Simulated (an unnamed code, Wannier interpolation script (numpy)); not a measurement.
## 2H NiSe2 monolayer: spin Hall conductivity from Wannier functions

Aim: the intrinsic spin Hall conductivity of 2H NiSe2 monolayer and its change with filling.

Program: the unnamed code. Level of theory: PBE, plane waves, spinors with spin–orbit coupling; Wannier interpolation. Results are calculated unless marked as measured.

Most raw output is cut from this account.

## Step 1: Starting point

The cell holds 3 atoms: 1 Ni and 2 Se. Its edges and angles: a = 3.109 Å, b = 3.109 Å, c = 16.160 Å, α = 90.0°, β = 90.0°, γ = 120.0°. own sheet built from covalent radii, 13 A of vacuum; start for a relaxation. Vacuum lies along c.

 

## Step 2: Coarse relaxation

The built sheet is only a guess, so atoms and in-plane cell are relaxed first, cheaply: no spin–orbit coupling and a coarse mesh. The height of the cell is held.

The input, input.yaml:

```yaml
crystal:
  lattice:
    - [3.10856, 0.0, 0.0]
    - [-1.55428, 2.692092, 0.0]
    - [0.0, 0.0, 16.16]
  atoms:
    - { symbol: Ni, position: [0.0, 0.0, 0.5] }
    - { symbol: Se, position: [0.33333333, 0.66666667, 0.59777989] }
    - { symbol: Se, position: [0.33333333, 0.66666667, 0.40222011] }
kpoints:
  mp_grid: { grid: [6, 6, 1] }
scf:
  occupations: { method: fermi_dirac, width: 0.05 }
  max_iter: 100
  lower_state_search: "off"
hamiltonian:
  xc: pbe
  pseudopotentials: { kind: paw, paw: { folder: soft_1 } }
relax:
  adjacent_minimum: "off"
  f_tol: 0.05
  max_steps: 40
  cell: { fix: [c, alpha, beta] }
```

Started as:

```
$ dft run input.yaml --threads 4 --pin off --max-ram 10240MiB --backend cpu --events-out ev --progress --plain --runs-dir out
```

Wall time 14 s (4 threads of Arm Neoverse V1, shared host); peak memory 0.46 GiB.

The steps of the relaxation:

| step | energy less that of the first step (eV) | largest force component (eV/Å) | pressure (GPa) | volume (Å³) |
| --- | --- | --- | --- | --- |
| 1 | 0.0000 | 0.1803 | 2.57 | 135.24 |
| 2 | -0.2303 | 0.4251 | 0.38 | 148.74 |
| 3 | -0.3562 | 0.0613 | 0.05 | 162.90 |
| 4 | -0.3587 | 0.0139 | 0.03 | 165.38 |
| 5 | -0.3588 | 0.0042 | -0.01 | 165.56 |
| 6* | -0.3735 | 0.0024 | 0.17 | 165.56 |
| 7 | -0.3763 | 0.0218 | 0.04 | 168.09 |
| 8 | -0.3782 | 0.0362 | -0.01 | 170.85 |
| 9 | -0.3648 | 0.2907 | 0.12 | 184.11 |
| 10 | -0.3791 | 0.0374 | -0.02 | 172.48 |
| 11 | -0.3772 | 0.1047 | 0.09 | 180.11 |
| 12 | -0.3800 | 0.0323 | -0.04 | 174.95 |
| 13 | -0.3793 | 0.0865 | 0.17 | 177.36 |
| 14 | -0.3802 | 0.0108 | -0.01 | 176.10 |
| 15* | -0.3810 | 0.0115 | -0.02 | 176.10 |

Relaxation steps marked * repeat the geometry before them on a plane-wave basis chosen anew for their cell, so energy and pressure can jump there. Relaxation steps 9, 11, 13 were tried and not accepted.

Forces are held to the 12 operations that the run works with; a distortion that breaks them can't arise in this run.

| cell as run | before | after | change |
| --- | --- | --- | --- |
| a (Å) | 3.109 | 3.547 | +14.1 % |
| b (Å) | 3.109 | 3.547 | +14.1 % |

The atoms that moved most (Å, along periodic axes as changes of fractional coordinates times the final cell, across vacuum about the mean position):

| atom | dx | dy | dz | length |
| --- | --- | --- | --- | --- |
| Se3 | 0.000 | 0.000 | 0.296 | 0.296 |
| Se2 | 0.000 | 0.000 | -0.296 | 0.296 |

Final coordinates:

```
Ni Se
1.0
     3.54729    0.00000    0.00000
    -1.77365    3.07205    0.00000
     0.00000    0.00000   16.16000
Ni Se
1 2
Direct
  0.00000 0.00000 0.50000
  0.33333 0.66667 0.57945
  0.33333 0.66667 0.42055
```

## Step 3: Relaxation

A finer mesh and a tighter force limit carry the relaxation on; a new start also renews the basis for the changed cell.

input.yaml, the sections that differ from step 2:

```yaml
crystal:
  lattice:
    - [3.5472935293, 0.0, 0.0]
    - [-1.7736467647, 3.0720463111, 0.0]
    - [0.0, 0.0, 16.16]
  atoms:
    - { symbol: Ni, position: [0.0, 0.0, 0.5] }
    - { symbol: Se, position: [0.3333333333, 0.6666666667, 0.5794501787] }
    - { symbol: Se, position: [0.3333333333, 0.6666666667, 0.4205498213] }
kpoints:
  mp_grid: { grid: [8, 8, 1] }
relax:
  adjacent_minimum: "off"
  f_tol: 0.01
  max_steps: 60
  cell: { fix: [c, alpha, beta] }
# scf, hamiltonian: as in step 2
```

Run time: 5.1 s. Hardware: 4 threads; peak memory 0.46 GiB.

Step by step:

| step | energy less that of the first step (eV) | largest force component (eV/Å) | pressure (GPa) | volume (Å³) |
| --- | --- | --- | --- | --- |
| 1 | 0.0000 | 0.0522 | -0.09 | 176.10 |
| 2 | -0.0019 | 0.0349 | -0.06 | 174.94 |
| 3 | -0.0032 | 0.0033 | 0.00 | 172.83 |
| 4* | -0.0030 | 0.0031 | 0.01 | 172.83 |

Relaxation steps marked * repeat the geometry before them on a plane-wave basis chosen anew for their cell, so energy and pressure can jump there.

Forces are held to the 12 operations that the run works with; a distortion that breaks them can't arise in this run.

| cell as run | before | after | change |
| --- | --- | --- | --- |
| a (Å) | 3.547 | 3.514 | -0.9 % |
| b (Å) | 3.547 | 3.514 | -0.9 % |

The atoms that moved most (Å, along periodic axes as changes of fractional coordinates times the final cell, across vacuum about the mean position):

| atom | dx | dy | dz | length |
| --- | --- | --- | --- | --- |
| Se3 | 0.000 | 0.000 | -0.020 | 0.020 |
| Se2 | 0.000 | 0.000 | 0.020 | 0.020 |

Final coordinates:

```cif
data_structure
_symmetry_space_group_name_H-M 'P 1'
_symmetry_Int_Tables_number 1
_cell_length_a 3.5142
_cell_length_b 3.5142
_cell_length_c 16.1600
_cell_angle_alpha 90.000
_cell_angle_beta 90.000
_cell_angle_gamma 120.000
_cell_volume 172.83
loop_
_atom_site_label
_atom_site_type_symbol
_atom_site_fract_x
_atom_site_fract_y
_atom_site_fract_z
_atom_site_occupancy
Ni1 Ni 0.00000 0.00000 0.50000 1
Se2 Se 0.33333 0.66667 0.58071 1
Se3 Se 0.33333 0.66667 0.41929 1
```

## Step 4: SCF on spinors

Without spin–orbit coupling the spin Hall conductivity of a non-magnetic crystal vanishes, so the run uses two-component states. It also sets the energy scale for the windows of the Wannier step. A path through the zone is solved too, as a test for the model.

The input, input.yaml:

```yaml
crystal:
  lattice:
    - [3.514166597, 0.0, 0.0]
    - [-1.7570832985, 3.0433575461, 0.0]
    - [0.0, 0.0, 16.16]
  atoms:
    - { symbol: Ni, position: [0.0, 0.0, 0.5] }
    - { symbol: Se, position: [0.3333333333, 0.6666666667, 0.5807070225] }
    - { symbol: Se, position: [0.3333333333, 0.6666666667, 0.4192929775] }
kpoints:
  mp_grid: { grid: [7, 7, 1] }
  band_path:
    path:
      - [0.0, 0.0, 0.0]
      - [0.5, 0.0, 0.0]
      - [0.3333333333, 0.3333333333, 0.0]
      - [0.0, 0.0, 0.0]
    npoints: 15
scf:
  occupations: { method: fermi_dirac, width: 0.1 }
  n_extra_bands: 8
  max_iter: 120
  lower_state_search: "off"
hamiltonian:
  xc: pbe
  pseudopotentials: { kind: paw_fr, paw: { folder: soft_1 } }
magnetization:
  noncollinear: true
  spin_orbit: true
output:
  write_bands: true
  eigenvalues: true
checkpoint:
  write: ck
basis:
  ecutrho_ratio: 6
```

Wall time 24 s (4 threads); peak memory 1.1 GiB; 92 s of CPU time.

This step gave:

- Fermi energy: 0.6779 eV

The run, held to time reversal, converged; its Fermi energy lies at 0.68 eV on this program's zero.

## Step 5: Topological invariants

The run restarts from the converged density, follows the filled states over planes of the zone, and reads parities where the symmetry of the state allows it.

input.yaml, the sections that differ from step 4:

```yaml
kpoints:
  mp_grid: { grid: [7, 7, 1] }
checkpoint:
  read: ck
output:
  topological_invariants: true
# crystal, scf, hamiltonian, magnetization, basis: as in step 4
```

The job ended after 41 s (4 threads; peak memory 1.4 GiB; 2.6 min of CPU time).

Planes of the zone:

| normal | place | result |
| --- | --- | --- |
| b3 | centre | bands touch or are unresolved |

The lowest 50 bands and the next ones touch, or come too close for this mesh to tell, so no index of the whole zone is read.

## Step 6: Overlaps and projections

The dense sums are done on a tight-binding model made from this coarse mesh. The frozen window covers the Fermi energy, where the model has to be best; the outer window reaches high to give the trial orbitals states to project on.

Trial orbitals: Ni 4s, Ni 3d, Se 4s and Se 4p (28 spinor functions). The windows are counted from the Fermi energy of the run before: outer to 10.1 eV above it, frozen to 3.0 eV.

input.yaml: that of step 5 with these lines changed.

```diff
@@ -27,2 +27,10 @@
 output:
-  topological_invariants: true
+  wannier:
+    kmesh: [5, 5, 1]
+    projections:
+      - { species: Ni, l: s, shell: 4 }
+      - { species: Ni, l: d, shell: 3 }
+      - { species: Se, l: s, shell: 4 }
+      - { species: Se, l: p, shell: 4 }
+    seedname: w
+    disentanglement: { window: [-15.07, 10.77], frozen_window: [-15.07, 3.68] }
```

Elapsed: 21 s, on 4 threads; peak memory 1.1 GiB.

The run warns that some states missed the solver's threshold; the test on the path below shows whether that reached the model.

The run wrote the overlaps, projections and energies for the next step.

## Step 7: Interpolation on dense meshes

Now the model is summed over the zone. Several meshes show the convergence; the finer ones use the symmetry of the state to skip equivalent points.

A script picks the subspace from the projections, lowers the spread by a short descent, and takes spin and orbital operators from the orthonormalised projections. Pairs of states closer than 0.02 eV are damped in the spin and orbital sums (the key broadening serves the optics alone). Meshes are rounded to multiples of the Wannier mesh, and the results are averaged over the point group, which imposes its zeros and equalities. The tops of the windows are set anew from the energies on the Wannier mesh. The cell holds 16.2 Å along the normal, vacuum included. Logs give S/cm of that cell; tables and results give the sheet's conductance, and components with a current or field along the normal have no meaning.

The input, berry.in:

```
seed = w
model = projections
fermi_energy = 0.67794
temperature = 100
threads = 4
electrons = 22
meshes = 55 55 1  115 115 1  170 170 1
reduce_mesh = true
outer_window = -15.07 10.76
frozen_window = -15.07 3.68
subspace_iterations = 15
spread_steps = 150
start = atomic
broadening = 0.1
plane = -0.5 -0.5 -0.0  1 0 0  0 1 0
plane_points = 61
node_window = 0.2
node_mesh = 14
bands_file = bands.tsv
path = 0 0 0  0.5 0 0  0.33333333 0.33333333 0  0 0 0
check_window = 1.5
```

Started as:

```
$ python berry.py berry.in
```

Wall time 8.6 s (4 threads); peak memory 0.15 GiB; 18 s of CPU time.

Counting electrons on the dense mesh moves the Fermi energy by +47 meV from the typed one; the mesh and smearing of the self-consistent run and the miss of the model all enter. All sums of the script use the moved value.

The model follows the run's bands within 1.5 eV of the Fermi energy to 9.3 meV r.m.s. and 34 meV at worst, inside the 50 and 400 meV that were set as limits.

Wannier model against the run's bands. The electronic bands at the labelled points (eV, zero at the Fermi level of the self-consistent run; # counts the bands kept):

| point | #15 | #16 | #17 | #18 | #19 | #20 | #21 | #22 |
| --- | --- | --- | --- | --- | --- | --- | --- | --- |
| Γ | 0.55 | 0.55 | 0.65 | 0.65 | 0.74 | 0.74 | 1.06 | 1.06 |
| 0.53 of the way | -1.00 | -1.00 | -0.56 | -0.55 | 0.35 | 0.35 | 0.95 | 0.95 |
| M | -1.64 | -1.64 | -1.33 | -1.33 | 0.93 | 0.93 | 1.25 | 1.25 |
| 0.53 of the way | -1.97 | -1.88 | -1.17 | -1.02 | 0.21 | 0.24 | 1.33 | 1.35 |
| K | -2.13 | -2.00 | -1.12 | -0.95 | -0.14 | -0.12 | 1.42 | 1.44 |
| 0.53 of the way | -1.04 | -0.99 | -0.75 | -0.69 | 0.12 | 0.19 | 0.86 | 0.87 |
| Γ | 0.55 | 0.55 | 0.65 | 0.65 | 0.74 | 0.74 | 1.06 | 1.06 |

The same for DFT:

| point | #15 | #16 | #17 | #18 | #19 | #20 | #21 | #22 |
| --- | --- | --- | --- | --- | --- | --- | --- | --- |
| Γ | 0.55 | 0.55 | 0.65 | 0.65 | 0.74 | 0.74 | 1.06 | 1.06 |
| M | -1.64 | -1.64 | -1.33 | -1.33 | 0.95 | 0.95 | 1.25 | 1.25 |
| K | -2.13 | -2.00 | -1.11 | -0.94 | -0.13 | -0.10 | 1.42 | 1.44 |
| Γ | 0.55 | 0.55 | 0.65 | 0.65 | 0.74 | 0.74 | 1.06 | 1.06 |

On the meshes from coarse to fine the spin Hall component z:xy at 100 K reads 0.691, 0.707 and 0.711 (hbar/e) e²/h. The last step changes it by under 1 %, so at the Fermi energy the sum has settled for this model.

T = 100 K, mesh [170, 170, 1]. The spin Hall conductivity, z:xy by shift of the Fermi energy, zero at the neutral filling:

| shift of the Fermi energy (eV) | spin Hall conductivity, z:xy ((hbar/e) e²/h) |
| --- | --- |
| -1.50 | 0.307 |
| -1.35 | 0.196 |
| -1.20 | 0.027 |
| -1.05 | -0.017 |
| -0.95 | -0.012 |
| -0.80 | 0.092 |
| -0.65 | 0.121 |
| -0.50 | 0.14 |
| -0.35 | 0.14 |
| -0.20 | 0.187 |
| -0.05 | 0.611 |
| 0.00 | 0.711 |
| 0.05 | 0.676 |
| 0.20 | 0.745 |
| 0.35 | 0.841 |
| 0.50 | 1.07 |
| 0.65 | 0.944 |
| 0.80 | 0.999 |
| 0.95 | 0.161 |
| 1.05 | 0.013 |
| 1.20 | -0.004 |
| 1.35 | -0.012 |
| 1.50 | -0.006 |

Sign(Ω) log10(1 + |Ω|/Å²), Ω along z of the filled states over k along [1.0, 0.0, 0.0] and k along [0.0, 1.0, 0.0].

Ten even steps from '0' (-0.98) to '9' (0.98), each cell a mean:
```
456677788777665433322222223334
345567778877655433322233322233
334456677777655443322233333223
233445566666655443222233333322
222344544322345443222233333332
112234553111124554321123333332
111235676354453676432112222222
222235885540013658863222222222
322235896774544586886432233333
333334685883544558758643333333
444444566664554555656654444444
555555543343444544533334555555
666666653142144554611413566666
666667765311314554522301467776
777777777631143689954411467777
777777788765323645546323467888
766666678876544578888644567788
766666667777655456776554556777
776666667777655443333334455667
677666667776655443222223345566
667776667776665443221122234456
566677777776665433222112223345
```
Columns: k along [1.0, 0.0, 0.0] from -0.5 to 0.5; rows upwards: k along [0.0, 1.0, 0.0] from -0.5 to 0.5.

## Step 8: Another try

One choice of the model is changed to see whether the results hang on it: neither subspace iterations nor spread descent (projections alone).

The input, berry.in:

```
seed = w
model = projections
fermi_energy = 0.67794
temperature = 100
threads = 4
electrons = 22
meshes = 55 55 1  115 115 1
reduce_mesh = true
outer_window = -15.07 10.76
frozen_window = -15.07 3.68
start = atomic
broadening = 0.1
spread_steps = 0
subspace_iterations = 0
bands_file = bands.tsv
path = 0 0 0  0.5 0 0  0.33333333 0.33333333 0  0 0 0
check_window = 1.5
```

Started as:

```
$ python berry.py berry.in
```

Elapsed: 2.9 s, on 4 threads; peak memory 0.14 GiB; 8.2 s of CPU time.

Read from the output:

* gauge-invariant spread: 30.47 Å²
* miss along the path near the Fermi energy, r.m.s.: 0.01239 eV
* miss along the path near the Fermi energy, largest: 0.04157 eV
* total spread: 41.08 Å²

On the same mesh the spin Hall value goes from 0.707 to 0.707 (hbar/e) e²/h, a change of 0.065 %, so on this mesh it hardly hangs on this choice.

## Step 9: A changed input

One choice of the model is changed to see whether the results hang on it: no averaging over the point group.

The input, berry.in:

```
seed = w
model = projections
fermi_energy = 0.67794
temperature = 100
threads = 4
electrons = 22
meshes = 55 55 1
outer_window = -15.07 10.76
frozen_window = -15.07 3.68
subspace_iterations = 15
spread_steps = 150
start = atomic
broadening = 0.1
symmetrise = false
reduce_mesh = false
bands_file = bands.tsv
path = 0 0 0  0.5 0 0  0.33333333 0.33333333 0  0 0 0
check_window = 1.5
```

Started as:

```
$ python berry.py berry.in
```

Run time: 4.9 s. Hardware: 4 threads; peak memory 0.14 GiB.

Read from the output:

* gauge-invariant spread: 29.50 Å²
* miss along the path near the Fermi energy, r.m.s.: 0.009324 eV
* miss along the path near the Fermi energy, largest: 0.03422 eV
* total spread: 35.54 Å²

On the same mesh the spin Hall value goes from 0.691 to 0.684 (hbar/e) e²/h, a change of 1.0 %, so on this mesh it hardly hangs on this choice.

## Step 10: Size in conductance quanta

The log gives 170.4 (ħ/e) × S/cm for a cell 16.16 Å high. A sheet's conductance is that value times the height: 170.4 S/cm × 16.16×10⁻⁸ cm = 2.754×10⁻⁵ S. One quantum is e²/h = 3.874×10⁻⁵ S, so the sheet carries 0.711 (ħ/e) × e²/h, whatever the vacuum.

## Step 11: Results

* spin Hall conductivity z:xy (spin:current,field) at 100 K: 0.711 (hbar/e) e²/h
* orbital Hall conductivity z:xy at 100 K, atom-centred L of all projected shells: 2.89 (hbar/e) e²/h
* Wannier functions: 28, miss along the path 9.3 meV r.m.s. near the Fermi energy

The spin Hall conductivity z:xy is 0.711 (hbar/e) e²/h. Within ±1.0 eV this spin Hall component is largest in size, about 1.1, with the Fermi energy shifted by 0.45 eV; away from zero shift the mesh wasn't checked. The curvature on the map reaches about 50 Å². Only the intrinsic part is computed; wherever there are carriers, scattering adds side-jump and skew parts of either sign.

[Logs and program files are shortened in this print: banners, set-up blocks, solver, clock and traceback lines can be left out without a mark of their own.]

[Logs are printed without paths, hosts, clocks, repeated set-up lines and the standing remarks that a program may print on its own settings, such as how far it seeks lower states.]

[Hosts, paths, dates, database ids (printed as entryN), source tags and the programs' standing remarks are cut or masked in the printed files.]

[Where a cell is said to come from a database of computed structures, the database is the Materials Project.]

[Lattice constants of own cells that a recipe calls measured were typed without a cited source.]
